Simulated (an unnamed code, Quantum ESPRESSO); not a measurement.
# Complex bands of CaF2, fluorite type, lattice constant set to 5.554 Å, part 4 of 4

How good a tunnel barrier is CaF2, fluorite type, lattice constant set to 5.554 Å?

Quantum ESPRESSO 7.5; plane-wave DFT, PBEsol, GBRV ultrasoft pseudopotentials; cross-check by the unnamed code with PAW datasets.

So far. Step 2 (SCF with pw.x): The run needed 11 iterations to bring the estimated error under 1e-09 Ry.

### Step 6. Cross-check with the unnamed code

As a check, the same structure is run in the unnamed code.

Level of this step: plane-wave DFT, PBEsol, unnamed-code PAW (unnamed code).

The input, input.yaml:

```yaml
crystal:
  lattice:
    - [3.9272710627, 0.0, 0.0]
    - [0.0, 3.9272710627, 0.0]
    - [0.0, 0.0, 5.554]
  atoms:
    - { symbol: Ca, position: [0.0, 0.0, 0.0] }
    - { symbol: F, position: [0.5, 0.0, 0.25] }
    - { symbol: F, position: [0.0, 0.5, 0.25] }
    - { symbol: Ca, position: [0.5, 0.5, 0.5] }
    - { symbol: F, position: [0.5, 0.0, 0.75] }
    - { symbol: F, position: [0.0, 0.5, 0.75] }
kpoints:
  mp_grid: { grid: [6, 6, 6] }
hamiltonian:
  xc: pbesol
scf:
  occupations: { method: fixed }
  convergence: { dr2_threshold: 1.0e-09 }
output:
  transmission:
    leads: [[0, 0]]
    kpoints: [[0, 0], [0.5, 0], [0.5, 0.5], [0.25, 0]]
    e_range: [-1.96, 8.96]
    de: 0.28
```

Started as:

```
$ dft run input.yaml --threads 2 --pin off --max-ram 4096MiB --backend cpu --events-out ev --progress --plain --runs-dir out
```

Numbers of over 12 decimals in the logs are rounded to 6 here.

Output:

```text
Engine: dft, aarch64-unknown-linux-gnu
Pseudopotentials: kind: paw
Pseudopotential: Ca, paw, valence charge 10, recommended cutoff 420 eV (normal), Ca.paw
Pseudopotential: F, paw, valence charge 7, recommended cutoff 420 eV (normal), F.paw
Functional definition: PBEsol
  exchange = pbesol_x
  correlation = pbesol_c
Crystal: 6 atoms, lattice volume = 85.662 Å³
Basis set: ecut = 420 eV, 1715 PW (Γ)
Bands: 30, of which v1, the nominal top of the filled ones, is band 24 counted from 1 (23 counted from 0)
Symmetry: 32 space group operations
Space group: Fm-3m (ITA 225), of the structure as read, at distance tolerance 4.4e-5 Å
k-points: 40 of 216
Non-local potential: Ca, projectors of the file, l = 0: 3, l = 1: 2, l = 2: 2
Non-local potential: F, projectors of the file, l = 0: 2, l = 1: 2, l = 2: 1
PAW form: soft (Blöchl's): semilocal exchange-correlation on the pseudo side does not see the compensation charge
PAW frozen core: Ca, regenerated for the run's functional, and the local potential with it (the file was generated under x = pbe(κ = 0.804, μ = 0.219515), c = pbe(β = 0.066725))
PAW frozen core: F, regenerated for the run's functional, and the local potential with it (the file was generated under x = pbe(κ = 0.804, μ = 0.219515), c = pbe(β = 0.066725))
PAW one-centre angular grid: Ca, 110 points (default); XC on 64 Gauss nodes
PAW one-centre angular grid: F, 110 points (default); XC on 64 Gauss nodes
Initial density: superposition of atomic densities (neutral atoms: chi_scale 0, normalization atom), corrected by the library's trained network
Initial wavefunctions: pseudopotential atomic-orbital guess
Functional: x = pbesol(κ = 0.804, μ = 0.123457), c = pbesol(β = 0.046)
SCF iter   1: F=—  HF=-6801.697724 eV  |F-HF|=—  |Δ(HF+E_count)|=         —  Δρ=1.39e-2  dr2=1.06e-1  ethr=1.77e-3  ⟨swp⟩=5.2  Hψ=4659  notcnv=0  defer=144
preconditioner: auto → Resta (q_TF=auto, 2.477 Å⁻¹)  ε∞=3.3  [insulator: Δε(μ)=6.656 eV  Ē_g=17.731 eV  n_scr=20 (ndim 8)  ℏωp=26.6 eV  f_vac=0.125  ε∞_Penn≈3.3]
SCF iter   2: F=—  HF=-6801.667861 eV  |F-HF|=—  |Δ(HF+E_count)|=   2.99e-2  Δρ=2.85e-3  dr2=2.70e-3  ethr=2.20e-4  ⟨swp⟩=2.4  Hψ=2359  notcnv=0  defer=160
SCF iter   3: F=—  HF=-6801.667326 eV  |F-HF|=—  |Δ(HF+E_count)|=   5.35e-4  Δρ=9.34e-4  dr2=4.94e-4  ethr=5.62e-6  ⟨swp⟩=2.6  Hψ=2023  notcnv=0  defer=158
SCF iter   4: F=—  HF=-6801.667391 eV  |F-HF|=—  |Δ(HF+E_count)|=   6.51e-5  Δρ=1.88e-4  dr2=2.03e-5  ethr=1.03e-6  ⟨swp⟩=2.0  Hψ=2168  notcnv=0  defer=158
SCF iter   5: F=—  HF=-6801.667410 eV  |F-HF|=—  |Δ(HF+E_count)|=   1.88e-5  Δρ=2.62e-5  dr2=8.49e-7  ethr=4.23e-8  ⟨swp⟩=2.6  Hψ=2052  notcnv=0  defer=125
SCF iter   6: F=—  HF=-6801.667412 eV  |F-HF|=—  |Δ(HF+E_count)|=   1.75e-6  Δρ=8.25e-6  dr2=4.48e-8  ethr=1.77e-9  ⟨swp⟩=2.0  Hψ=2040  notcnv=0  defer=123
SCF iter   7: F=-6801.667412 eV  HF=-6801.667412 eV  |F-HF|=2.19e-9  |Δ(HF+E_count)|=   1.15e-7  Δρ=9.73e-7  dr2=5.83e-10  ethr=2.08e-12  ⟨swp⟩=9.7  Hψ=6413  notcnv=0
SCF 1 converged in 7 iterations: F = -6801.667412 eV  dr2 = 5.83e-10
  greatest PAW one-centre occupation: 0.996 electrons in one spin orbital (limit 2), on the Ca atom at site 3 (counted from 0), in its partial waves of l = 0
transmission: 10 of 40 steps passed
transmission: 20 of 40 steps passed
transmission: 30 of 40 steps passed
transmission: 40 of 40 steps passed
SCF converged after 7 iterations
Free energy (F): -6801.667412 eV
Harris-Foulkes:  -6801.667412 eV  (|F-HF|=2.19e-9)
Internal energy: -6801.667412 eV  (E = F + TS)
E sigma→0 (E₀):  -6801.667412 eV
Fermi energy:    2.745051 eV
--- Per-component energies (eV) ---
  E_band       = -399.465957
  E_kinetic    = 1380.245095
  E_local      = -3652.168002  (includes V_loc(G=0)·N_el)
  E_nonlocal   = 423.208697
  E_hartree    = 1295.284179
  E_xc         = -588.142366
  E_vxc        = -748.828985  (∫ρ·V_xc dr)
  E_paw        = -2447.842790  (= ΣΔE_a)
  E_vpaw       = -392.500046  (= ΣTr[D̂ρ^β])
  E_aug_tail   = 0.008101  (compensation charges beyond the density's cutoff)
  E_ewald      = -3212.667685
  E_core_change = 0.407359  (= ΣΔE_core)
  E_smearing   = -0.000000  (= −TS)
  E_closure    = 0.000000  (closes the sum)
  Σ components = -6801.667412   (vs F -6801.667412, Δ=0.00e0)
--- Band table (eV; the first three rows and the last of 40) ---
  k-point 0: bands = [... 20 lower, 2.4959, 2.4959, 2.4959, 2.7450, 9.5786, 10.6408, 11.6817, 11.6819, ... 2 higher]
  k-point 1: bands = [... 20 lower, 2.4271, 2.5003, 2.5003, 2.5875, 9.8196, 10.7195, 11.6629, 11.7332, ... 2 higher]
  k-point 2: bands = [... 20 lower, 2.4674, 2.4674, 2.5063, 2.5063, 10.4570, 10.9170, 11.5975, 11.8780, ... 2 higher]
  k-point 39: bands = [... 20 lower, 2.4853, 2.4853, 2.6610, 2.6610, 10.9515, 10.9515, 12.2276, 12.2276, ... 2 higher]
--- Transmission ---
  basis      : 137 plane waves across, 10 finite elements along
  points     : 4, as listed
  energies   : 40 from -1.960000 to 8.960000 eV about the Fermi level, 0.280000 eV apart; the leads are filled to 3.416760 eV, and channels, transmission and decay are at 3.360000 eV
  crystal 0  : F4Ca2, at the sites [0, 0], period 5.5540 Å: whole cells are its period
    offset         : up to 0.0000 Å between an atom of the period and one for which it stands
    channels       : 0.000000e0 a spin
    conductance    : none, the energies end too early or step too widely for 300 K: set another output.transmission.e_range or a lower de, or, where they end at an eighth of basis.ecutwfc, a higher one
    slowest decay  : 0.5069 /Å at (0.0000, 0.0000)
```

Run time: 26 s. Hardware: 2 threads of Arm Neoverse V2, shared host; peak memory 0.42 GiB; 35 s of CPU time.

Read from the output:

| Item | Value |
| --- | --- |
| free energy | -6801.6674 eV |
| gap by band count | 6.834 eV |
| symmetry operations | 32 |
| slowest decay at the grid energy nearest mid-gap | 0.5069 Å⁻¹ |
| peak of the smallest κ at the zone centre | 0.5069 Å⁻¹ |
| energy of the peak at the zone centre | 3.36 eV |
| peak of the smallest κ at (1/2, 0) | 0.6992 Å⁻¹ |
| peak of the smallest κ at (1/2, 1/2) | 0.8544 Å⁻¹ |
| peak of the smallest κ at (1/4, 0) | 0.5956 Å⁻¹ |
| valence top, on the run's zero | 2.745 eV |

K across = (0, 0) in the cell's reciprocal vectors; values within 0.0025 1/Å of each other count once, columns are sorted by size at each energy, a dash where no further value was kept. Table of Im kz of the slowest decaying states by energy, zero at the highest filled level of the SCF mesh:

| energy (eV) | decay 1 (Å⁻¹) | decay 2 (Å⁻¹) | decay 3 (Å⁻¹) |
| --- | --- | --- | --- |
| -1.96 | 0.879 | 1.38 | - |
| -1.68 | 0.905 | 1.36 | - |
| -1.12 | 0.480 | 0.867 | 1.33 |
| -0.84 | 0.502 | 0.811 | 1.32 |
| -0.56 | 0.435 | 0.709 | 1.30 |
| 0.00 | 0.0132 | 0.200 | 0.610 |
| 0.28 | 0.238 | 0.282 | 0.756 |
| 0.56 | 0.326 | 0.338 | 0.844 |
| 1.12 | 0.413 | 0.435 | 0.957 |
| 1.40 | 0.439 | 0.472 | 0.997 |
| 1.68 | 0.459 | 0.503 | 1.03 |
| 2.24 | 0.488 | 0.551 | 1.08 |
| 2.52 | 0.498 | 0.569 | 1.10 |
| 2.80 | 0.504 | 0.584 | 1.08 |
| 3.36 | 0.507 | 0.606 | 1.04 |
| 3.64 | 0.504 | 0.614 | 1.02 |
| 4.20 | 0.489 | 0.623 | 0.968 |
| 4.48 | 0.477 | 0.625 | 0.939 |
| 4.76 | 0.460 | 0.626 | 0.909 |
| 5.32 | 0.414 | 0.621 | 0.843 |
| 5.60 | 0.383 | 0.615 | 0.807 |
| 5.88 | 0.344 | 0.608 | 0.767 |
| 6.44 | 0.231 | 0.586 | 0.674 |
| 6.72 | 0.126 | 0.572 | 0.618 |
| 7.00 | 0.553 | 0.765 | 0.986 |
| 7.56 | 0.360 | 0.508 | 0.714 |
| 7.84 | 0.153 | 0.477 | 0.683 |
| 8.12 | 0.439 | 0.647 | 0.685 |
| 8.68 | 0.116 | 0.326 | 0.404 |
| 8.96 | 0.229 | 0.276 | 1.07 |

K across = (0, 0) in the cell's reciprocal vectors. Table of Re kz of states that move upwards by energy, zero at the highest filled level of the SCF mesh:

| energy (eV) | channel 1 (Å⁻¹) | channel 2 (Å⁻¹) | channel 3 (Å⁻¹) | channel 4 (Å⁻¹) |
| --- | --- | --- | --- | --- |
| -1.96 | 0.0876 | 0.224 | 0.224 | 0.426 |
| -1.40 | -0.519 | 0.441 | - | - |
| -1.12 | -0.433 | 0.550 | - | - |
| -0.56 | -0.375 | -0.239 | - | - |
| -0.28 | -0.255 | -0.0720 | 0.369 | 0.369 |
| 0.00 | - | - | - | - |
| 0.28 | - | - | - | - |
| 0.56 | - | - | - | - |
| 1.12 | - | - | - | - |
| 1.40 | - | - | - | - |
| 1.96 | - | - | - | - |
| 2.52 | - | - | - | - |
| 2.80 | - | - | - | - |
| 3.36 | - | - | - | - |
| 3.64 | - | - | - | - |
| 4.20 | - | - | - | - |
| 4.48 | - | - | - | - |
| 5.04 | - | - | - | - |
| 5.60 | - | - | - | - |
| 5.88 | - | - | - | - |
| 6.44 | - | - | - | - |
| 6.72 | - | - | - | - |
| 7.28 | 0.260 | - | - | - |
| 7.56 | 0.339 | - | - | - |
| 8.12 | 0.333 | 0.482 | - | - |
| 8.40 | - | - | - | - |
| 8.96 | 0.127 | 0.538 | - | - |

K across = (1/2, 0) in the cell's reciprocal vectors; values within 0.0025 1/Å of each other count once, columns are sorted by size at each energy, a dash where no further value was kept. Table of Im kz of the slowest decaying states by energy, zero at the highest filled level of the SCF mesh:

| energy (eV) | decay 1 (Å⁻¹) | decay 2 (Å⁻¹) | decay 3 (Å⁻¹) |
| --- | --- | --- | --- |
| -1.96 | 0.608 | 0.645 | - |
| -1.68 | 0.424 | 0.472 | - |
| -1.40 | 0.0371 | - | - |
| -1.12 | 0.0989 | 0.144 | - |
| -0.84 | 0.0595 | 0.226 | - |
| -0.56 | 0.433 | 0.500 | - |
| -0.28 | 0.589 | 0.638 | - |
| 0.00 | 0.235 | 0.689 | 0.733 |
| 0.28 | 0.346 | 0.763 | 0.804 |
| 0.56 | 0.418 | 0.820 | 0.860 |
| 1.12 | 0.515 | 0.905 | 0.942 |
| 1.40 | 0.551 | 0.937 | 0.971 |
| 1.68 | 0.580 | 0.964 | 0.995 |
| 1.96 | 0.604 | 0.988 | 1.01 |
| 2.24 | 0.625 | 1.01 | 1.03 |
| 2.52 | 0.643 | 1.03 | 1.04 |
| 2.80 | 0.657 | 1.04 | 1.04 |
| 3.08 | 0.670 | 1.05 | 1.05 |
| 3.36 | 0.680 | 1.04 | 1.06 |
| 3.64 | 0.688 | 1.04 | 1.07 |
| 3.92 | 0.693 | 1.03 | 1.08 |
| 4.20 | 0.697 | 1.01 | 1.09 |
| 4.48 | 0.699 | 0.999 | 1.09 |
| 4.76 | 0.699 | 0.981 | 1.09 |
| 5.04 | 0.696 | 0.961 | 1.09 |
| 5.32 | 0.691 | 0.940 | 1.09 |
| 5.60 | 0.682 | 0.919 | 1.09 |
| 5.88 | 0.670 | 0.897 | 1.09 |
| 6.44 | 0.630 | 0.859 | 1.08 |
| 6.72 | 0.601 | 0.842 | 1.07 |
| 7.00 | 0.565 | 0.828 | 1.06 |
| 7.28 | 0.521 | 0.818 | 1.05 |
| 7.56 | 0.466 | 0.810 | 1.04 |
| 7.84 | 0.399 | 0.808 | 1.02 |
| 8.12 | 0.308 | 0.813 | 0.989 |
| 8.40 | 0.160 | 0.831 | 0.896 |
| 8.68 | 0.753 | 0.867 | 0.895 |
| 8.96 | 0.560 | 0.769 | 0.913 |

K across = (1/2, 1/2) in the cell's reciprocal vectors; values within 0.0025 1/Å of each other count once, columns are sorted by size at each energy, a dash where no further value was kept. Table of Im kz of the slowest decaying states by energy, zero at the highest filled level of the SCF mesh:

| energy (eV) | decay 1 (Å⁻¹) | decay 2 (Å⁻¹) | decay 3 (Å⁻¹) |
| --- | --- | --- | --- |
| -1.96 | 0.395 | 1.24 | - |
| -1.40 | 0.301 | 1.08 | - |
| -0.84 | 0.543 | 0.829 | - |
| -0.28 | 0.146 | 0.668 | - |
| 0.00 | 0.0311 | 0.335 | 0.713 |
| 0.56 | 0.508 | 0.782 | 0.790 |
| 1.12 | 0.608 | 0.831 | 0.969 |
| 1.68 | 0.678 | 0.867 | 1.07 |
| 2.24 | 0.729 | 0.891 | 1.13 |
| 2.80 | 0.769 | 0.905 | 1.18 |
| 3.36 | 0.800 | 0.910 | 1.20 |
| 3.64 | 0.813 | 0.908 | 1.21 |
| 4.20 | 0.836 | 0.896 | 1.23 |
| 4.76 | 0.854 | 0.870 | 1.23 |
| 5.32 | 0.830 | 0.870 | 1.23 |
| 5.88 | 0.771 | 0.883 | 1.21 |
| 6.44 | 0.688 | 0.896 | 1.19 |
| 7.00 | 0.572 | 0.908 | 1.16 |
| 7.28 | 0.491 | 0.914 | 1.13 |
| 7.84 | 0.165 | 0.927 | 1.04 |
| 8.40 | 0.217 | 0.920 | 0.940 |
| 8.96 | 0.280 | 0.470 | 0.953 |

K across = (1/4, 0) in the cell's reciprocal vectors; values within 0.0025 1/Å of each other count once, columns are sorted by size at each energy, a dash where no further value was kept. Table of Im kz of the slowest decaying states by energy, zero at the highest filled level of the SCF mesh:

| energy (eV) | decay 1 (Å⁻¹) | decay 2 (Å⁻¹) | decay 3 (Å⁻¹) |
| --- | --- | --- | --- |
| -1.96 | 0.101 | 0.603 | 0.975 |
| -1.40 | 0.192 | 0.666 | 0.673 |
| -0.84 | 0.362 | 0.410 | 0.583 |
| -0.28 | 0.497 | 0.581 | 1.05 |
| 0.00 | 0.147 | 0.221 | 0.663 |
| 0.56 | 0.365 | 0.377 | 0.830 |
| 1.12 | 0.461 | 0.469 | 0.927 |
| 1.68 | 0.516 | 0.535 | 0.993 |
| 2.24 | 0.553 | 0.581 | 1.04 |
| 2.80 | 0.577 | 0.614 | 1.08 |
| 3.36 | 0.591 | 0.636 | 1.10 |
| 3.64 | 0.595 | 0.643 | 1.12 |
| 4.20 | 0.594 | 0.652 | 1.06 |
| 4.76 | 0.584 | 0.653 | 1.00 |
| 5.32 | 0.561 | 0.647 | 0.942 |
| 5.88 | 0.524 | 0.630 | 0.882 |
| 6.44 | 0.465 | 0.601 | 0.822 |
| 7.00 | 0.373 | 0.548 | 0.738 |
| 7.28 | 0.306 | 0.504 | 0.691 |
| 7.84 | 0.336 | 0.601 | 0.668 |
| 8.40 | 0.504 | 0.584 | 0.683 |
| 8.96 | 0.114 | 0.361 | 0.398 |

### Step 7. The arithmetic

T falls as exp(−2κd). With κ = 0.505 1/Å, 10 Å of barrier pass exp(−2 × 0.505 × 10) = 4.1e-5 of that channel, interfaces aside.

### Step 8. Outcome

```yaml
gap_on_the_scf_mesh: 6.82 eV
smallest_kappa_at_mid_gap_among_the_four_k_points_at_the_zone_centre: 0.505 Å⁻¹
peak_of_the_smallest_kappa_in_the_stop_band_at_the_zone_centre: 0.506 Å⁻¹
peak_of_the_smallest_kappa_in_the_stop_band_at_1_over_2_0: 0.698 Å⁻¹
peak_of_the_smallest_kappa_in_the_stop_band_at_1_over_2_1_over_2: 0.854 Å⁻¹
peak_of_the_smallest_kappa_in_the_stop_band_at_1_over_4_0: 0.595 Å⁻¹
energy_of_the_peak_at_the_zone_centre_over_the_highest_filled_level: 3.08 eV
peak_at_the_zone_centre_by_dft: 0.507 Å⁻¹
```

What this shows: With a gap of 6.82 eV on the mesh, the smallest κ at mid-gap among the four k points, at the zone centre is 0.505 Å⁻¹ (PBEsol, GBRV ultrasoft). For a barrier with the Fermi level at mid-gap the slowest state found, at the zone centre, loses a factor of ten in probability every 2.3 Å or so. Stop bands away from the zone centre are mostly wider than the gap, so their peaks can lie above the conduction bottom. At the zone centre pwcond's peak is 0.506 and the unnamed code's 0.507 1/Å, 0 % apart. The cell is the a/√2 one, turned by 45°, with two primitive cells, so X along [001] folds onto kz = 0. A semilocal gap is too small, often by a third to a half and by more in narrow-gap crystals, so real barriers decay faster.

[Logs are printed without paths, hosts, clocks, repeated set-up lines and the standing remarks that a program may print on its own settings, such as how far it seeks lower states.]

[Hosts, paths, dates, database ids (printed as entryN), source tags and the programs' standing remarks are cut or masked in the printed files.]

[Maps of the electrostatic potential energy from the unnamed code leave out the sawtooth potential of an applied field or a dipole correction, so their vacuum need not be flat; planar profiles and work functions include it.]
